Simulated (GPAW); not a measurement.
```
! title: An In chain with one Zn atom in line: transmission at several levels
! method: GPAW LCAO, PAW setups; Landauer transmission from Green's functions with principal layers (ASE), zero bias (and 1 further level or step)
! program: GPAW 26.7.0
! settings of one run: DZP basis, PBE, grid spacing 0.2 Å, smearing width 0.1 eV, energies (-3, 3, 0.075) eV, broadening 0.0001 eV, 1×1×3 SCF mesh, 13 k-points along the leads, period 8.85 Å, temperature 300 K, bias (0.1, 0.2, 0.5, 1, 1.5, 2) V
! cost: 6 runs, 3.8 min in all on 1 thread of Arm Neoverse V2, shared host (the runs of this entry)
! notes: The geometry was built from estimated bond lengths and not relaxed, so the numbers describe this model structure. Spin-orbit coupling is left out, which matters for the heavy atoms here. The currents use the zero-bias T(E) throughout, which holds only while the bias is small against the distance to the nearest feature.
! conductance: 2.39 G₀
! transmission at the Fermi level, mean of the spins: 2.43
CELL_PARAMETERS angstrom
9.00000 0.00000 0.00000
0.00000 9.00000 0.00000
0.00000 0.00000 32.07660
ATOMIC_POSITIONS crystal
In 0.50000 0.50000 0.04598
In 0.50000 0.50000 0.13795
In 0.50000 0.50000 0.22992
In 0.50000 0.50000 0.32189
In 0.50000 0.50000 0.41385
Zn 0.50000 0.50000 0.50000
In 0.50000 0.50000 0.58615
In 0.50000 0.50000 0.67811
In 0.50000 0.50000 0.77008
In 0.50000 0.50000 0.86205
In 0.50000 0.50000 0.95402
```

[Logs are printed without paths, hosts, clocks, repeated set-up lines and the standing remarks that a program may print on its own settings, such as how far it seeks lower states.]

[Hosts, paths, dates, database ids (printed as entryN), source tags and the programs' standing remarks are cut or masked in the printed files.]
